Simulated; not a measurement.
# Bi3AsTe4 (Bi on 75 % of the As sites, one arrangement): spectral function in the small cell's zone, part 2 of 3

How much of the parent's band structure survives the second element in Bi3AsTe4 (Bi on 75 % of the As sites, one arrangement)? Spin–orbit coupling is left out of the bands unless a step names it.

DFT, r2SCAN, plane-wave PAW, default files, scalar-relativistic.

So far: Starting point; Relaxing the atoms.

The structure was built from a prototype and need not be the compound's stable phase.

## Step 3: Effective bands

The supercell folds the bands of 8 small cells together. Projecting each state on the small cell's wave vectors undoes that and gives the initial-state part of what angle-resolved photoemission maps, without matrix elements.

Input file input.yaml:

```yaml
crystal:
  lattice:
    - [0.0, -6.3363335, -6.3363335]
    - [6.3363335, 6.3363335, 0.0]
    - [6.3363335, 0.0, 6.3363335]
  atoms:
    - { symbol: Te, position: [0.25, 0.25, 0.25] }
    - { symbol: Te, position: [0.25, 0.75, 0.25] }
    - { symbol: Te, position: [0.25, 0.25, 0.75] }
    - { symbol: Te, position: [0.25, 0.75, 0.75] }
    - { symbol: Te, position: [0.75, 0.25, 0.25] }
    - { symbol: Te, position: [0.75, 0.75, 0.25] }
    - { symbol: Te, position: [0.75, 0.25, 0.75] }
    - { symbol: Te, position: [0.75, 0.75, 0.75] }
    - { symbol: As, position: [0.5, 0.0, 0.0] }
    - { symbol: Bi, position: [0.5, 0.5, 0.0] }
    - { symbol: Bi, position: [0.5, 0.0, 0.5] }
    - { symbol: Bi, position: [0.5, 0.5, 0.5] }
    - { symbol: Bi, position: [0.0, 0.0, 0.0] }
    - { symbol: Bi, position: [0.0, 0.5, 0.0] }
    - { symbol: Bi, position: [0.0, 0.0, 0.5] }
    - { symbol: As, position: [0.0, 0.5, 0.5] }
kpoints:
  mp_grid: { grid: [4, 4, 4] }
scf:
  occupations: { method: fermi_dirac, width: 0.05 }
  n_extra_bands: 25
hamiltonian:
  xc: r2scan
  pseudopotentials: { kind: paw }
output:
  forces: true
  stress: true
  dos:
    projected: true
    de: 0.05
    e_range: [-30, 12]
    method: { smearing: { sigma: 0.1, scheme: gaussian } }
  eigenstates:
    kpoints:
      - [0.0, 0.0, 0.0]
      - [-0.1, 0.1, 0.0]
      - [-0.2, 0.2, 0.0]
      - [-0.3, 0.3, 0.0]
      - [-0.4, 0.4, 0.0]
      - [-0.5, 0.5, 0.0]
      # [... 31 more points ...]
      - [0.0, 0.25, 0.25]
      - [0.0, 0.125, 0.125]
    e_range: [-9.0, 4.0]
    unfold: { supercell_matrix: [[-2, 0, 0], [0, 0, 2], [0, 2, 0]] }
```

The run is started by

```bash
$ dft run input.yaml --threads 4 --pin off --max-ram 14336MiB --backend cpu --events-out ev --progress --plain --runs-dir out
```

Numbers of over 12 decimals in the logs are rounded to 6 here.

What it wrote:

```text
[...]
Crystal: 16 atoms, lattice volume = 508.796 Å³
Basis set: ecut = 500 eV, 12939 PW (Γ), exchange–correlation on 288×288×288 points (64 copies of the dense FFT grid, shifted against one another)
Bands: 149, of which v1, the nominal top of the filled ones, is band 124 counted from 1 (123 counted from 0)
Symmetry: 96 space group operations
[...]
k-points: 8 of 64
[...]
SCF iter   1: F=—  HF=-140153.502094 eV  |F-HF|=—  |Δ(HF+E_count)|=         —  Δρ=3.04e-3  dr2=6.70e-2  dr2_τ=4.19e-3  ethr=1.77e-3  ⟨swp⟩=6.2  Hψ=4743  notcnv=0  defer=11
[...]
SCF iter   7: F=-140153.558069 eV  HF=-140153.558069 eV  |F-HF|=1.24e-8  |Δ(HF+E_count)|=   3.55e-7  Δρ=1.51e-6  dr2=9.06e-9  dr2_τ=3.69e-10  ethr=4.03e-11  ⟨swp⟩=13.4  Hψ=6893  notcnv=0
SCF 1 converged in 7 iterations: F = -140153.558069 eV  dr2 = 9.06e-9
[...]
NSCF: frozen V_eff on 39 k-points
SCF converged after 7 iterations
Free energy (F): -140153.558069 eV
[...]
Internal energy: -140153.487235 eV  (E = F + TS)
E sigma→0 (E₀):  -140153.522652 eV
Entropy (-TS):   -0.070834 eV (-4.427 meV/atom)
Fermi energy:    9.928498 eV
[...]
--- Stress (GPa, compression-positive) ---
        0.345769      -0.000000       0.000000
       -0.000000       0.345769       0.000000
        0.000000      -0.000000       0.345769
  P = ⅓ Tr σ = 0.3458 GPa (3.458 kbar)
--- Band table (eV; the first three rows and the last of 8) ---
  k-point 0: bands = [... 120 lower, 8.9288, 8.9288, 8.9288, 9.1248, 9.1248, 9.2287, 9.2287, 9.2287, ... 21 higher]
  k-point 1: bands = [... 120 lower, 9.5381, 9.5381, 9.6612, 10.0334, 10.0334, 10.1070, 10.2392, 10.3945, ... 21 higher]
  k-point 2: bands = [... 120 lower, 10.4925, 10.4925, 10.4925, 10.4925, 10.5438, 10.5438, 11.5161, 11.5161, ... 21 higher]
  k-point 7: bands = [... 120 lower, 9.3758, 9.3758, 9.6748, 9.6748, 10.4263, 10.4263, 10.6375, 10.6375, ... 21 higher]
```

Wall time 1.9 min (4 threads of Arm Neoverse V1, shared host); peak memory 4.3 GiB; 7.5 min of CPU time.

The column dr2 measures how far the density is from self-consistency, as an energy; F and HF (Harris–Foulkes) agree once it is small.

Numbers from this step:

| Property | Result |
| --- | --- |
| Fermi energy | 9.928 eV |
| pressure | 0.3458 GPa |
| zero of energy | Fermi level |
| share of occupied states in no projected shell | 0.004 of the occupied states in the window |
| DOS at the Fermi level | 8.653 states/eV/cell |

A(k,E), total over k along the path and E. Zero: Fermi level.

Values in eV⁻¹, 12 rows by 16 columns, each cell a mean:
```
0.3 0.9 2.4 1.2 1.6 0.3 0.2 0.7 0.3 0.3 0.1 0.0 0.0 0.6 0.2 1.1
2.1 1.1 0.6 0.4 0.3 1.4 0.2 0.2 1.3 2.3 0.6 0.0 0.1 0.5 0.2 0.5
0.3 0.3 0.2 0.0 0.0 0.2 0.8 0.1 1.1 0.1 1.8 0.1 0.5 0.2 0.3 0.0
0.0 0.6 0.0 0.0 0.0 0.0 0.8 1.5 0.1 0.0 0.4 2.0 1.0 0.6 0.5 0.0
0.0 0.2 0.0 0.0 0.0 0.0 0.1 0.7 0.1 0.0 0.1 1.0 1.6 0.6 0.3 0.0
0.6 0.7 0.0 0.0 0.0 0.0 0.7 1.5 1.2 0.5 1.7 2.4 1.7 0.8 0.6 0.0
2.1 1.6 0.5 0.1 0.1 0.6 1.1 0.3 1.5 2.3 1.1 0.2 0.7 0.2 0.2 0.3
0.1 0.4 1.9 1.7 1.7 1.3 0.2 0.6 0.1 0.1 0.1 0.0 0.1 0.8 0.1 1.3
0.0 0.0 0.5 0.4 0.1 0.3 0.7 0.1 0.0 0.0 0.0 0.0 0.0 0.9 1.3 0.3
0.0 0.0 0.0 0.7 0.9 0.6 0.1 0.0 0.0 0.0 0.0 0.0 0.0 0.0 0.5 0.9
0.1 0.0 0.0 0.0 0.0 0.0 0.0 0.0 0.0 0.1 0.0 0.0 0.0 0.0 0.0 0.0
0.9 0.3 0.0 0.0 0.0 0.0 0.0 0.0 0.6 0.9 0.2 0.0 0.0 0.0 0.0 0.0
```
Columns: k along the path (Å⁻¹) from 0 to 4.45 (not evenly spaced); rows upwards: E (eV) from -8.7 to 3.47.

Peaks of A(k,E) at the labelled points: for each region the eleven nearest the zero at most, each over 6 % of that point's highest, and the highest may be left out; weight and spread sum the levels within three half widths or 0.3 eV, so near peaks share levels. Peaks of the spectral function:

```csv
point,weight on,E (eV),A (1/eV),weight near the peak,rms spread of levels (eV)
Γ,total,-8.02,3.891,0.978,0
Γ,total,-2.78,11.46,2.914,0
Γ,total,2.12,10.48,2.67,0
X,total,-6.18,3.959,0.998,0
X,total,-4.46,4.958,1.976,0.071
X,total,-4.34,4.878,1.976,0.071
X,total,2.14,0.609,0.11,0
X,total,2.52,3.988,0.993,0
U,total,-5.8,3.835,0.962,0
U,total,-3.84,4.649,1.944,0.081
U,total,-3.7,4.641,1.944,0.081
U,total,1.58,0.895,0.214,0.023
U,total,2.16,3.888,1.732,0.093
U,total,2.32,4.073,1.732,0.093
U,total,3.4,0.323,0.129,0.138
K,total,-5.8,3.835,0.962,0
K,total,-3.84,4.649,1.944,0.081
K,total,-3.7,4.641,1.944,0.081
K,total,1.58,0.895,0.214,0.023
K,total,2.16,3.888,1.732,0.093
K,total,2.32,4.073,1.732,0.093
K,total,3.4,0.323,0.129,0.138
L,total,-2.2,4.075,1.5,0.064
L,total,-2.1,4.18,2,0.148
L,total,-1.82,3.005,1.5,0.146
L,total,-1.46,3.4,1,0.122
L,total,-1,3.774,1.25,0.096
L,total,-0.68,5.864,2.25,0.079
W,total,-5.6,4.181,0.997,0
W,total,-5.28,4.063,0.972,0
W,total,-1.62,3.12,0.991,0.042
W,total,-0.52,1.947,0.462,0
W,total,-0.18,2.105,0.5,0
W,total,2.54,0.483,0.12,0
```

The DOS has structure finer than the step of the table below, so its rows give means over 2 eV, whole bins alone (the curve runs from -25.9 to 3.98 eV). Peaks (eV: height): total -24.1: 278; Te 5p -3.7: 12.9, -2.5: 11.2, -2.2: 10.4, -1.7: 11.1; Bi 6p -3.7: 6.09, -0.4: 7.65, 1.6: 7.70, 3.6: 6.03; Te 5s -13.0: 3.60, -12.0: 12.1, -10.4: 2.96, -9.9: 3.52; Bi 6s -12.6: 3.22, -11.2: 4.86, -10.4: 3.38, -9.9: 3.12.

The DOS by E, zero at the Fermi level; means over each step; 7 of 8 lines; values in states/eV/cell:

```csv
E (eV),total,Te 5p,Bi 6p,Te 5s,Bi 6s,As 4p,As 4s
-24,30.0,0.0221,0.00111,0.00931,6.2e-5,2.2e-4,5.1e-6
-22,0,0,0,0,0,0,0
-20,0,0,0,0,0,0,0
-18,0,0,0,0,0,0,0
-16,0,0,0,0,0,0,0
-14,2.44,0.121,0.178,1.15,0.876,0.0268,0.0845
-12,8.09,0.444,0.543,3.97,2.55,0.0989,0.458
-10,5.16,0.369,0.156,1.68,1.72,0.0407,1.18
-8,0.314,0.0116,0.00658,0.133,0.108,0.00150,0.0528
-6,2.73,1.46,1.05,0.0220,0.0227,0.152,0.00356
-4,12.3,7.17,3.42,0.173,0.170,1.24,0.0478
-2,8.99,6.46,1.17,0.129,0.369,0.633,0.118
0,8.81,1.73,4.39,0.460,0.0664,1.88,0.0298
2,9.46,3.32,3.65,0.187,0.0774,1.50,0.0186
```

Sums over each group's atoms; a table of it gives point samples, which can step over narrow peaks. The DOS of the group by E, zero at the Fermi level; 7 of 9 lines; values in states/eV:

```
E (eV)  Te2: Te 5p  Bi10: Bi 6p  Te2: Te 5s  Bi10: Bi 6s  Te1: Te 5p  As9: As 4p  As9: As 4s
   -24      0.0778      0.00582      0.0320       3.2e-4      0.0377     0.00116      2.5e-5
   -22           0            0           0            0           0           0           0
   -20           0            0           0            0           0           0           0
   -18           0            0           0            0           0           0           0
   -16           0            0           0            0           0           0           0
   -14      0.0839        0.157       0.813         1.10      0.0287      0.0276      0.0962
   -12       0.191         1.01        6.29         1.66      0.0622       0.199       0.427
   -10       0.343        0.181        1.65         1.79      0.0732      0.0538        1.51
    -8           0            0      0.0303       0.0331           0           0      0.0130
    -6       0.904         1.07     0.00733       0.0117       0.507       0.163     0.00186
    -4        4.95         3.34       0.124        0.180        2.09        1.34      0.0589
    -2        7.01         1.12       0.138        0.509        1.65       0.600       0.179
     0        1.17         4.76       0.281       0.0788       0.485        1.03      0.0304
     2        3.51         3.86       0.165       0.0636       0.352        2.13      0.0185
```

Simulated valence spectra by photon energy, shown to 13 eV, since a deeper line would dwarf them at some energies; the 100 % can be that line's tail at the edge; this run's widths, added to any smearing of the DOS itself: Gaussian 0.1 eV, Lorentzian 0.1 eV plus 0.03 an eV of depth. Intensity against binding energy, zero at the Fermi level; values in % of the maximum within 13 eV:

```csv
binding energy (eV),21.2 eV,150 eV,600 eV,1486.7 eV,9251.7 eV
-1.0,1.06,1.37,1.52,1.71,1.23
-0.5,2.11,2.22,2.49,2.69,2.11
0.0,28.8,21.7,24.5,25.8,25.4
0.5,66.2,55.5,62.4,58.8,49.1
1.0,9.44,8.92,10.7,9.97,6.75
1.5,31.4,27.5,37.6,37.5,25.9
2.0,68.3,57.5,77.9,77.1,52.7
2.5,86.8,70.4,94.0,93.1,65.7
3.0,79.2,63.7,84.2,82.9,57.8
3.5,76.1,59.9,78.8,78.0,55.9
4.0,76.4,57.4,76.0,76.1,55.7
4.5,68.6,48.7,64.7,66.2,50.6
5.0,48.7,34.9,45.8,47.3,37.1
5.5,35.9,24.8,32.6,34.3,27.6
6.0,17.7,13.1,16.8,17.8,14.2
6.5,3.66,4.33,4.93,5.41,4.28
7.0,1.77,3.48,3.59,4.03,3.29
7.5,1.23,3.82,3.69,4.13,3.59
8.0,1.14,5.86,5.35,5.75,5.63
8.5,1.78,13.6,11.9,12.2,13.4
9.0,2.69,21.4,18.6,18.7,20.8
9.5,3.65,30.3,26.1,25.9,29.0
10.0,7.03,60.1,51.4,50.4,57.2
10.5,9.31,73.5,63.9,63.1,73.3
11.0,8.84,74.4,66.7,66.7,80.2
11.5,-,62.0,56.6,57.4,70.7
12.0,-,98.6,84.7,83.3,98.8
12.5,-,80.3,70.3,70.1,84.4
```

Maxima picked by a test of local sharpness, so broad peaks and shoulders can be missing; peaks within 0.45 eV of a curve's cut are left out. Valence peaks, by row, the first 40 of 63 rows:

```csv
photon energy (eV),binding energy (eV),height (% of the maximum within 13 eV),main shell,its share (%)
21.2,10.7,10.21,Bi 6s,43.41
21.2,5.4,38.41,Te 5p,55.08
21.2,4.7,64.19,Te 5p,57.3
21.2,4.2,82.7,Te 5p,59.27
21.2,3.75,100,Te 5p,60.94
21.2,3.2,88.82,Te 5p,64.72
21.2,2.55,88.23,Te 5p,69.22
21.2,2.2,78.03,Te 5p,77.99
21.2,1.8,68.88,Te 5p,87.41
21.2,0.4,73.96,Bi 6p,58.74
150,24.1,1419,Bi 5d,99.96
150,12.05,100,Te 5s,76.29
150,10.7,77.94,Te 5s,40.93
150,8.55,13.97,Te 5s,47.26
150,5.4,26.61,Te 5p,58.99
150,4.7,45.3,Te 5p,60.22
150,4.2,61.04,Te 5p,59.56
150,3.75,75.55,Te 5p,59.83
150,3.15,68.71,Te 5p,62.03
150,2.55,71.81,Te 5p,63.07
150,2.2,63.6,Te 5p,70.96
150,1.8,58.55,Te 5p,76.26
150,0.4,61.18,As 4p,42.31
600,24.1,1296,Bi 5d,99.96
600,12.05,85.77,Te 5s,71.84
600,10.7,68.3,Te 5s,37.73
600,8.55,12.24,Te 5s,43.56
600,5.4,34.99,Te 5p,66.89
600,4.7,60.04,Te 5p,67.76
600,4.2,80.83,Te 5p,67.07
600,3.75,100,Te 5p,67.4
600,3.2,91.76,Te 5p,69.28
600,2.55,95.49,Te 5p,70.72
600,2.2,86.37,Te 5p,77.91
600,1.8,80.29,Te 5p,82.93
600,0.4,68.37,As 4p,44.73
1487,24.1,2016,Bi 5d,99.97
1487,12.05,84.32,Te 5s,68.67
1487,10.75,67.57,Te 5s,35.7
1487,8.55,12.48,Te 5s,40.15
```

Shapes are the site's partial DOS without matrix elements, which overweights lines from ligand s bands. Intensity against emission energy less the core level's binding energy, zero at the Fermi level; read off at these points; values in % of the unpolarised maximum:

```csv
emission energy less the core level's binding energy (eV),As K-beta valence,As L3-N1
-25.0,0.598,0.372
-24.0,0.664,0.431
-23.0,0.736,0.505
-22.0,0.824,0.600
-21.0,0.934,0.727
-20.0,1.07,0.899
-19.0,1.25,1.14
-18.0,1.50,1.51
-17.0,1.85,2.10
-16.0,2.42,3.18
-15.0,3.47,5.73
-14.0,5.44,12.6
-13.0,8.04,25.3
-12.0,9.51,44.5
-11.0,9.08,88.4
-10.5,8.88,99.8
-10.0,8.78,87.2
-9.0,9.24,39.8
-8.0,11.7,15.0
-7.0,18.2,6.73
-6.0,33.3,4.44
-5.0,60.2,4.50
-4.0,90.8,6.53
-3.2,99.9,8.63
-3.0,99.0,9.36
-2.0,84.1,11.4
-1.0,89.0,4.61
-0.6,92.7,3.40
0.0,76.1,2.52
1.0,35.3,1.15
```

The spectra weight each projected shell by its atomic cross section (Dirac–Hartree–Slater) and angular factor, for unpolarised light with the analyser at 90° from the beam. Broadening, on top of any smearing of the DOS itself: a Gaussian of 0.1 eV and a Lorentzian of 0.1 eV plus 0.03 times the binding energy (full widths), Fermi edge at 300 K. Curves are cut 10 eV under the photon energy, above any shell that the free atom's threshold puts out of reach, or at the lower edge of the window: 11.2 eV at 21.2 eV, 25.9 eV at 150 eV, 25.9 eV at 600 eV, 25.9 eV at 1486.7 eV and 25.9 eV at 9251.7 eV. Dipole terms alone, which is rough above 3 keV; no background, satellites or final-state effects.

How the area divides among the shells (%):

```csv
shell,21.2 eV,150 eV,600 eV,1486.7 eV,9251.7 eV
Te 5s,0.2,8.4,7.2,4.8,9.9
Te 5p,57.4,6.8,10.6,7.5,7.7
As 4s,0.0,2.8,2.1,1.4,2.0
As 4p,10.5,2.0,2.5,1.2,0.5
Bi 6s,2.7,2.4,3.0,2.4,7.1
Bi 6p,29.2,2.0,2.3,2.2,5.5
Bi 5d,0.0,75.6,72.4,80.5,67.2
```

Cross sections used, in Mb an electron:

```csv
shell,21.2 eV,150 eV,600 eV,1486.7 eV,9251.7 eV
Te 5s,0.034,0.027,0.0039,8.4e-4,2.5e-5
Te 5p,1.4,0.013,0.0028,6.2e-4,9.8e-6
As 4s,0.0061,0.034,0.0044,9.1e-4,2.0e-5
As 4p,1.3,0.017,0.0032,5.2e-4,3.5e-6
Bi 6s,0.44,0.011,0.0022,5.5e-4,2.3e-5
Bi 6p,1.4,0.0081,0.0013,3.6e-4,1.3e-5
Bi 5d,-,0.062,0.013,0.0041,4.9e-5
```

States with weight above 0.08 nearest the zero at Γ of the zone, within the window kept, -8.9 to 3.5 eV (levels that the program groups as degenerate share a row):

```csv
E (eV),"weight, total"
-8.02,0.98
-2.79,2.91
2.13,2.67
```

States with weight above 0.08 nearest the zero at X of the zone, within the window kept, -8.9 to 3.5 eV (levels that the program groups as degenerate share a row):

```csv
E (eV),"weight, total"
-6.19,1.00
-4.46,1.00
-4.32,0.98
2.13,0.11
2.52,0.99
```

States with weight above 0.08 nearest the zero at U of the zone, within the window kept, -8.9 to 3.5 eV (levels that the program groups as degenerate share a row):

| E (eV) | weight, total |
| --- | --- |
| -5.80 | 0.96 |
| -3.85 | 0.97 |
| -3.68 | 0.98 |
| 1.54 | 0.09 |
| 1.59 | 0.13 |
| 2.15 | 0.83 |
| 2.33 | 0.86 |

States with weight above 0.08 nearest the zero at K of the zone, within the window kept, -8.9 to 3.5 eV (levels that the program groups as degenerate share a row):

| E (eV) | weight, total |
| --- | --- |
| -5.80 | 0.96 |
| -3.85 | 0.97 |
| -3.68 | 0.98 |
| 1.54 | 0.09 |
| 1.59 | 0.13 |
| 2.15 | 0.83 |
| 2.33 | 0.86 |

The largest force component on a free atom is 0.000 eV/Å, so the atoms are at rest for these settings too. At the Fermi level the DOS is 8.65 states/eV a cell, and on the broadened curves Bi 6p holds 57 % of the total there.

(Part 2 of 3 ends here.)

[Logs are printed without paths, hosts, clocks, repeated set-up lines and the standing remarks that a program may print on its own settings, such as how far it seeks lower states.]

[Hosts, paths, dates, database ids (printed as entryN), source tags and the programs' standing remarks are cut or masked in the printed files.]

[Maps of the electrostatic potential energy from the program leave out the sawtooth potential of an applied field or a dipole correction, so their vacuum need not be flat; work functions include it.]
